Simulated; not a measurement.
## Vibrations at V_Zn-H1 in ZnS (F-43m)

Which modes are local to V_Zn-H1 in ZnS (F-43m), and how do they shift with mass?

Program: an electronic-structure code. Level of theory: plane-wave PAW DFT, LDA; finite-displacement force constants among the atoms nearest to a defect, the others at rest. Results are calculated unless marked as measured.

## Step 1: The starting structure

The cell holds 64 atoms: 31 Zn, 32 S and 1 H. Cell: a = 10.593 Å, b = 10.593 Å, c = 10.593 Å, α = 90.0°, β = 90.0°, γ = 90.0°. It derives from ZnS (space group F-43m). Nearest the centre at fractional (0.500, 0.500, 0.500): H64 at 1.01 Å, S31 at 2.17 Å, S46 at 2.17 Å, S53 at 2.18 Å, S8 at 2.39 Å, Zn58 at 3.65 Å, Zn57 at 3.65 Å, Zn59 at 3.66 Å. The cell carries charge −1.

The cell's shortest repeat is 10.6 Å.

## Step 2: Vibrational modes, charge −1

Displacing only the atoms next to the defect is far cheaper than the whole cell and serves for modes that stay there; each atom costs up to six self-consistent solves.

The 5 atoms nearest to the defect's light atom are displaced in turn, the others stay at rest.

File phon.qm1/input.yaml:

```yaml
crystal:
  lattice:
    - [10.59340772, 0.0, 0.0]
    - [0.0, 0.0, -10.59340772]
    - [0.0, 10.59340772, 0.0]
  atoms:
    - { symbol: Zn, position: [0.00041863714, 0.00041512606, -6.8773e-05] }
    - { symbol: Zn, position: [-0.00031739451, 0.25187203466, 0.25139089039] }
    - { symbol: Zn, position: [0.25188981542, -0.00033281664, 0.25142626617] }
    - { symbol: Zn, position: [0.25193808596, 0.25190389007, -0.00072025806] }
    - { symbol: S, position: [0.1258180169, 0.12582431976, 0.37552981123] }
    - { symbol: S, position: [0.1258860337, 0.37601271841, 0.1254235983] }
    - { symbol: S, position: [0.37603767276, 0.12589502362, 0.12547307913] }
    - { symbol: S, position: [0.36980041589, 0.36983191311, 0.36945713104] }
    - { symbol: Zn, position: [-0.00033833415, -0.00039810161, 0.50047581314] }
    - { symbol: Zn, position: [-0.0002689415, 0.25085652782, 0.75059210039] }
    - { symbol: Zn, position: [0.25088055805, -0.00027019278, 0.75058249866] }
    - { symbol: Zn, position: [0.24753133301, 0.24760001811, 0.50700743253] }
    - { symbol: S, position: [0.12594133446, 0.12592153666, 0.87568698731] }
    - { symbol: S, position: [0.12522147768, 0.37713870279, 0.62702421603] }
    - { symbol: S, position: [0.37709630546, 0.12526020447, 0.62698502615] }
    - { symbol: S, position: [0.37572798166, 0.37572308322, 0.87418608798] }
    - { symbol: Zn, position: [-0.00030871889, 0.50087359191, -0.00086937878] }
    - { symbol: Zn, position: [-0.0002394797, 0.75103505314, 0.2503805678] }
    - { symbol: Zn, position: [0.2476163383, 0.50745323726, 0.24726282358] }
    - { symbol: Zn, position: [0.25090882769, 0.75100308928, -0.00077771579] }
    - { symbol: S, position: [0.12524799925, 0.6275231375, 0.37670457902] }
    - { symbol: S, position: [0.12593054698, 0.87611487521, 0.12540284871] }
    - { symbol: S, position: [0.3770928259, 0.62744853607, 0.12483563004] }
    - { symbol: S, position: [0.375718964, 0.87464036671, 0.37526328293] }
    - { symbol: Zn, position: [-0.00084282931, 0.50069623157, 0.50021695248] }
    - { symbol: Zn, position: [-0.00017087734, 0.74964340264, 0.74915115822] }
    - { symbol: Zn, position: [0.25558452002, 0.50673789788, 0.74683354914] }
    - { symbol: Zn, position: [0.25564088174, 0.74730560297, 0.50631895475] }
    - { symbol: S, position: [0.12539819972, 0.62561359485, 0.87523375423] }
    - { symbol: S, position: [0.12543008887, 0.87573284534, 0.62516669793] }
    - { symbol: S, position: [0.38056058414, 0.617894818, 0.61747562094] }
    - { symbol: S, position: [0.37660224594, 0.87452686933, 0.87404428861] }
    - { symbol: Zn, position: [0.50086245717, -0.00034275279, -0.00083556073] }
    - { symbol: Zn, position: [0.50750255279, 0.24764957727, 0.24726930847] }
    - { symbol: Zn, position: [0.75105368708, -0.00028971347, 0.25039379026] }
    - { symbol: Zn, position: [0.75100025761, 0.25092095124, -0.00079167659] }
    - { symbol: S, position: [0.62754653967, 0.1252392091, 0.37669104518] }
    - { symbol: S, position: [0.6274759218, 0.37712858241, 0.12483878021] }
    - { symbol: S, position: [0.87609774264, 0.12591881678, 0.12539862833] }
    - { symbol: S, position: [0.87465440991, 0.37571416201, 0.37525177473] }
    - { symbol: Zn, position: [0.50067237568, -0.00079956464, 0.50020150485] }
    - { symbol: Zn, position: [0.50671824751, 0.25556926203, 0.74683024907] }
    - { symbol: Zn, position: [0.74962925532, -0.00014204476, 0.74913950639] }
    - { symbol: Zn, position: [0.74735660608, 0.25560885528, 0.50631506462] }
    - { symbol: S, position: [0.62559437197, 0.12539824904, 0.87525127319] }
    - { symbol: S, position: [0.61791699537, 0.38050670435, 0.61745034222] }
    - { symbol: S, position: [0.8757789414, 0.1253929308, 0.62515354816] }
    - { symbol: S, position: [0.87453806621, 0.37659076317, 0.8740393571] }
    - { symbol: Zn, position: [0.5006497601, 0.50065785043, -0.00121454507] }
    - { symbol: Zn, position: [0.50675282943, 0.74733353198, 0.25510823247] }
    - { symbol: Zn, position: [0.7473460287, 0.50678453779, 0.25513407763] }
    - { symbol: Zn, position: [0.7496616455, 0.74962375176, -0.0005848601] }
    - { symbol: S, position: [0.61792775122, 0.61795130628, 0.38004131945] }
    - { symbol: S, position: [0.62560102478, 0.8757665511, 0.12491024146] }
    - { symbol: S, position: [0.87580722408, 0.62558438015, 0.12491513688] }
    - { symbol: S, position: [0.87457402318, 0.87453446487, 0.37610336806] }
    - { symbol: Zn, position: [0.49591311807, 0.74401459585, 0.743607877] }
    - { symbol: Zn, position: [0.7439955892, 0.49589183799, 0.74360073321] }
    - { symbol: Zn, position: [0.74404943259, 0.74409421325, 0.49535990304] }
    - { symbol: S, position: [0.62540744626, 0.62539912672, 0.87376462327] }
    - { symbol: S, position: [0.62539434022, 0.87416774762, 0.62494570121] }
    - { symbol: S, position: [0.87411613436, 0.62542005238, 0.62494874326] }
    - { symbol: S, position: [0.87549583524, 0.8755148548, 0.87502734937] }
    - { symbol: H, position: [0.44509294215, 0.44531263867, 0.44499794339] }
  host:
    repeats: [2, 2, 2]
    atoms:
      - { symbol: Zn, position: [0.0, 0.0, 0.0] }
      - { symbol: Zn, position: [0.0, 0.5, 0.5] }
      # ... 6 more atoms of the perfect host
total_charge: -1
basis:
  ecutwfc: 420
  xc_grid: 2
hamiltonian:
  xc: lda
kpoints:
  mp_grid: { grid: [1, 1, 1] }
scf:
  occupations: { method: fermi_dirac, width: 0.01 }
  max_iter: 100
output: {}
checkpoint:
  read: "../qm1.relax_smeared.run"
  write: "../phon.qm1.run"
  compress: false
  write_wavefunctions: false
  write_every: 100000
phonons:
  supercell: [1, 1, 1]
  displaced_sites: [7, 30, 45, 52, 63]
```

Launch:

```sh
> dft run input.yaml --threads 4 --pin off --max-ram 7536MiB --backend cpu --events-out ev --progress --plain --runs-dir out
```

Numbers of over 12 decimals in the logs are rounded to 6 here.

Output:

```text
[... repeated set-up lines and file paths are left out, and long positions are rounded to six places ...]
Engine: dft, aarch64-unknown-linux-gnu
Pseudopotentials: kind: paw
Pseudopotential: Zn, paw, valence charge 12, recommended cutoff 420 eV (normal), Zn.paw
Pseudopotential: S, paw, valence charge 6, recommended cutoff 420 eV (normal), S.paw
Pseudopotential: H, paw, valence charge 1, recommended cutoff 420 eV (normal), H.paw
Functional definition: SPW92
  exchange = slater_x
  correlation = pw_c
Crystal: 64 atoms, lattice volume = 1188.795 Å³
Basis set: ecut = 420 eV, 23127 PW (Γ), exchange–correlation on 144×144×144 points (8 copies of the dense FFT grid, shifted against one another)
Bands: 347, of which v1, the nominal top of the filled ones, is band 283 counted from 1 (282 counted from 0)
Symmetry: 1 space group operations
k-points: 1
Non-local potential: Zn, projectors of the file, l = 0: 2, l = 1: 2, l = 2: 3, l = 3: 1
Non-local potential: S, projectors of the file, l = 0: 2, l = 1: 2, l = 2: 2
Non-local potential: H, projectors of the file, l = 0: 2, l = 1: 1
PAW form: soft (Blöchl's): semilocal exchange-correlation on the pseudo side does not see the compensation charge
PAW frozen core: Zn, regenerated for the run's functional, and the local potential with it (the file was generated under x = pbe(κ = 0.804, μ = 0.219515), c = pbe(β = 0.066725))
PAW frozen core: S, regenerated for the run's functional, and the local potential with it (the file was generated under x = pbe(κ = 0.804, μ = 0.219515), c = pbe(β = 0.066725))
PAW one-centre angular grid: Zn, 590 points (default); XC on 64 Gauss nodes
PAW one-centre angular grid: S, 110 points (default); XC on 64 Gauss nodes
PAW one-centre angular grid: H, 110 points (default); XC on 64 Gauss nodes
Initial density: read from a saved state, or passed on in memory by an earlier SCF of this step, an earlier step, the calling program or the single point that the run made first
Initial wavefunctions: those read from a saved state, or passed on in memory by an earlier step or the calling program
Functional: x = slater, c = lda
iter 1 solved again at ethr=6.92e-12 eV; its pass at ethr=3.10e-3 eV (dr2=3.92e-8 eV) is discarded
SCF iter   1: F=—  HF=-128516.429053 eV  |F-HF|=—  |Δ(HF+E_count)|=         —  Δρ=1.17e-6  dr2=3.90e-8  ethr=6.92e-12  ⟨swp⟩=1.0  Hψ=966  notcnv=0
preconditioner: auto → Resta (q_TF=auto, 2.411 Å⁻¹)  ε∞=6.5  [insulator: Δε(μ)=2.027 eV  Ē_g=10.906 eV  σ=0.010 eV  W_gap=1.00  n_scr=256 (ndim 8)  ℏωp=25.6 eV  f_vac=0.012  D(μ)=0.00/eV (n_scr^D=0)  ε∞_Penn≈6.5]
SCF iter   2: F=—  HF=-128516.429053 eV  |F-HF|=—  |Δ(HF+E_count)|=   3.01e-9  Δρ=7.86e-7  dr2=2.08e-8  ethr=6.89e-12  ⟨swp⟩=1.0  Hψ=347  notcnv=0
SCF iter   3: F=—  HF=-128516.429053 eV  |F-HF|=—  |Δ(HF+E_count)|=  1.02e-10  Δρ=9.29e-7  dr2=7.66e-9  ethr=3.68e-12  ⟨swp⟩=2.0  Hψ=601  notcnv=0
SCF iter   4: F=—  HF=-128516.429053 eV  |F-HF|=—  |Δ(HF+E_count)|=   4.10e-9  Δρ=1.73e-7  dr2=3.05e-10  ethr=1.35e-12  ⟨swp⟩=2.0  Hψ=598  notcnv=0
SCF iter   5: F=—  HF=-128516.429053 eV  |F-HF|=—  |Δ(HF+E_count)|=  2.91e-11  Δρ=1.27e-7  dr2=1.06e-10  ethr=1.00e-12  ⟨swp⟩=4.0  Hψ=1177  notcnv=0
SCF iter   6: F=-128516.429053 eV  HF=-128516.429053 eV  |F-HF|=1.02e-10  |Δ(HF+E_count)|=  1.02e-10  Δρ=1.83e-8  dr2=4.82e-12  ethr=1.00e-12  ⟨swp⟩=4.0  Hψ=1072  notcnv=0
SCF 1 converged in 6 iterations: F = -128516.429053 eV  dr2 = 4.82e-12
[...]
SCF 2 converged in 9 iterations: F = -128516.429014 eV  dr2 = 1.14e-12
[...]
SCF 3 converged in 4 iterations: F = -128516.429003 eV  dr2 = 2.59e-12
[...]
SCF 4 converged in 9 iterations: F = -128516.429010 eV  dr2 = 1.20e-12
[...]
SCF 5 converged in 4 iterations: F = -128516.429007 eV  dr2 = 2.58e-12
[...]
SCF 6 converged in 9 iterations: F = -128516.429005 eV  dr2 = 8.35e-13
[...]
SCF 7 converged in 4 iterations: F = -128516.429012 eV  dr2 = 2.64e-12
[...]
SCF 8 converged in 9 iterations: F = -128516.429023 eV  dr2 = 1.51e-12
[...]
SCF 9 converged in 4 iterations: F = -128516.429022 eV  dr2 = 9.95e-13
[...]
SCF 10 converged in 9 iterations: F = -128516.429022 eV  dr2 = 9.50e-13
[...]
SCF 11 converged in 4 iterations: F = -128516.429024 eV  dr2 = 1.43e-12
[...]
SCF 12 converged in 9 iterations: F = -128516.429022 eV  dr2 = 1.46e-12
[...]
SCF 13 converged in 4 iterations: F = -128516.429024 eV  dr2 = 1.01e-12
[...]
SCF 14 converged in 9 iterations: F = -128516.429032 eV  dr2 = 2.58e-12
[...]
SCF 27 converged in 4 iterations: F = -128516.429020 eV  dr2 = 1.37e-12
[...]
SCF 28 converged in 9 iterations: F = -128516.429022 eV  dr2 = 1.51e-12
[...]
SCF 29 converged in 4 iterations: F = -128516.429023 eV  dr2 = 9.60e-13
[...]
SCF 30 converged in 9 iterations: F = -128516.429022 eV  dr2 = 1.47e-12
[...]
SCF 31 converged in 4 iterations: F = -128516.429023 eV  dr2 = 9.88e-13
SCF converged after 6 iterations
Free energy (F): -128516.429053 eV
Harris-Foulkes:  -128516.429053 eV  (|F-HF|=1.02e-10)
Internal energy: -128516.429053 eV  (E = F + TS)
E sigma→0 (E₀):  -128516.429053 eV
Fermi energy:    7.299383 eV
--- Per-component energies (eV) ---
  E_band       = 196.156999
  E_kinetic    = 7585.646231
  E_local      = -63186.541590  (includes V_loc(G=0)·N_el)
  E_nonlocal   = 20060.556292
  E_hartree    = 26379.928462
  E_xc         = -7323.761196
  E_vxc        = -4521.564780  (∫ρ·V_xc dr)
  E_paw        = -72640.316540  (= ΣΔE_a)
  E_vpaw       = -12501.783512  (= ΣTr[D̂ρ^β])
  E_aug_tail   = -0.012503  (compensation charges beyond the density's cutoff)
  E_ewald      = -39445.101911
  E_core_change = 53.173702  (= ΣΔE_core)
  E_smearing   = -0.000000  (= −TS)
  E_closure    = -0.000000  (closes the sum)
  E_deformation_potential = -12.400949  (in the stress; not in F)
  Σ components = -128516.429053   (vs F -128516.429053, Δ=0.00e0)
--- Forces (eV/Å), atoms counted from 1 ---
  atom   1  Zn     0.00115827     0.00192439    -0.00180916
  atom   2  Zn    -0.00196470    -0.00026142     0.00067868
  [... 5 atoms left out ...]
  atom   8  S      0.00219298     0.00066086    -0.00135096
  [... 18 atoms left out ...]
  atom  27  Zn     0.00041874     0.00168483    -0.00026351
  [... 3 atoms left out ...]
  atom  31  S      0.00036299    -0.00033753    -0.00051802
  [... 10 atoms left out ...]
  atom  42  Zn     0.00146741     0.00076633    -0.00093453
  [... 3 atoms left out ...]
  atom  46  S      0.00042788     0.00176247    -0.00100353
  [... 6 atoms left out ...]
  atom  53  S      0.00105803    -0.00008822    -0.00024582
  [... 3 atoms left out ...]
  atom  57  Zn    -0.00240403    -0.00066294    -0.00057505
  atom  58  Zn     0.00071168    -0.00111649     0.00325538
  atom  59  Zn    -0.00015980    -0.00085233     0.00095095
  [... 4 atoms left out ...]
  atom  64  H      0.00010847    -0.00097185     0.00129016
  max |Σ_I F_I| component: 1.12e-7 eV/Å
--- Band table (eV) ---
  k-point 0: bands = ["-7.5308", "-7.2292", "-6.7679", "-6.7678", [... 339 left out ...] "12.7326", "12.7956", "12.8712", "12.8818"]
--- Phonons: 30 displaced members + reference (amplitude 0.0025 Å, Σ member SCF iterations 195) ---
  symmetry images taken by strict's conditions (phonons.symmetry_images: auto; settled by no image being taken that strict refuses)
  force constants formed among 5 of 64 sites (S 7, S 30, S 45, S 52, H 63); the other 59 at rest. The modes move the named sites alone.
  the frequencies, the zero-point energy and the sums are of the block with the acoustic sum rule laid on its rows. Row sums over every site: 8.3e-5 eV/Å² at the most
  transpose residual: 4.8e-5 eV/Å²
  largest component of a force at the reference: 2.2e-3 eV/Å on a named site, 4.9e-3 eV/Å on a site at rest
  frequencies among the named sites at Γ of the cell (cm⁻¹): 188.80 209.79 209.87 228.09 254.90 255.21 309.06 309.09 312.97 315.41 322.74 322.75 532.31 533.50 2296.77
  unstable modes among the named sites: 0
  frequencies as built, with no sum rule (cm⁻¹): 188.80 209.79 209.87 228.09 254.90 255.20 309.06 309.09 312.97 315.41 322.74 322.75 532.29 533.48 2296.76
  zero-point energy: 0.409225 eV/cell   skipped modes (ω ≤ 0): 0
  not written: the harmonic force-constant file, the file of eigenvectors (these modes' are written with the force constants), the density of states and the dispersion, which are of every site
```

Run time: 3.9 min. Hardware: 4 threads of Arm Neoverse V2, shared host; peak memory 1.5 GiB; 15 min of CPU time.

The column dr2 measures how far the density is from self-consistency, as an energy; F and HF (Harris–Foulkes) agree once it is small.

Frequencies (cm⁻¹): 189, 210, 210, 228, 255, 255, 309, 309, 313, 315, 323, 323, 532, 534, 2297.

The highest modes, neighbours within 0.3 cm⁻¹ together, with the atoms that hold the largest share of the mass-weighted motion:

```
mode (cm⁻¹)  modes  mostly on  share
       2297      1        H64   0.97
        534      1        H64   0.92
        532      1        H64   0.92
        323      2  3 S atoms   1.00
        315      1  3 S atoms   1.00
        313      1  3 S atoms   1.00
        309      2  3 S atoms   1.00
        255      1         S8   0.92
        255      1         S8   0.92
        228      1  4 S atoms   1.00
```

Displacements in the mode at 2297 cm⁻¹, the longest set to 1:

```
atom      x      y      z
 H64  -0.58  -0.58   0.58
  S8   0.02   0.02  -0.02
```

The same force constants with one atom's mass changed (harmonic; one of equivalent atoms and modes; a selection: the three modes with most weight on each atom were tried, and rows pass where the shift fits the atom's share). 0.113 u is the muon, whose zero-point motion makes the harmonic value poor.

```
atom  mass (u)  new mass (u)  mode (cm⁻¹)  with the new mass (cm⁻¹)  old over new
 H64     1.008         0.113         2297                      6753         0.340
 H64     1.008         2.014         2297                      1650         1.392
 H64     1.008         2.014          534                       398         1.342
 H64     1.008         2.014          532                       397         1.341
 H64     1.008         3.016         2297                      1369         1.678
 H64     1.008         3.016          534                       349         1.530
 H64     1.008         3.016          532                       348         1.527
 S31    32.060        33.968          323                       319         1.012
  S8    32.060        33.968          255                       248         1.027
  S8    32.060        33.968          189                       184         1.028
```

## Step 3: Results

```
atoms displaced      : 5
highest modes        : 2297, 534, 532, 323 (2 modes) cm⁻¹
highest mode lies on : H64, share 0.97
```

What this shows: The highest mode among the displaced atoms lies at 2297 cm⁻¹, with a share of 0.97 on H64. More than 3 % above the host's highest zone-centre mode (348 cm⁻¹, from a linear-response run of the host's unit cell, which may be at another functional or a lower cutoff, so it is good to some per cent) lie 2297 cm⁻¹ (H64), 534 cm⁻¹ (H64), 532 cm⁻¹ (H64). A mode above the host's spectrum can't spread into the crystal, and holding atoms can only lower the highest mode, so that one is local unless the host has higher modes off the zone centre. In the relaxed cell the nearest neighbours of H64 are S8 at 1.38 Å, S31 at 2.67 Å and S46 at 2.68 Å. Deuterium moves the 2297 cm⁻¹ mode to 1650 cm⁻¹, a ratio of 1.392 against √2 = 1.414 for a hydrogen on a fixed wall. These values are harmonic: anharmonicity lowers a free stretch of hydrogen by some per cent, and for hydrogen in a short hydrogen bond or a bridge it is much larger. Limits: harmonic modes at zero temperature, the far atoms held, one cell of 64 atoms sampled at the zone centre, and LDA's own bond lengths, which move frequencies by a few per cent.

[Logs are printed without paths, hosts, clocks, repeated set-up lines and the standing remarks that a program may print on its own settings, such as how far it seeks lower states.]

[Hosts, paths, dates, database ids (printed as entryN), source tags and the programs' standing remarks are cut or masked in the printed files.]

[For some hosts the program warned that the k-mesh of the response run may be too coarse for force constants and the static dielectric constant; such warnings are not shown here.]
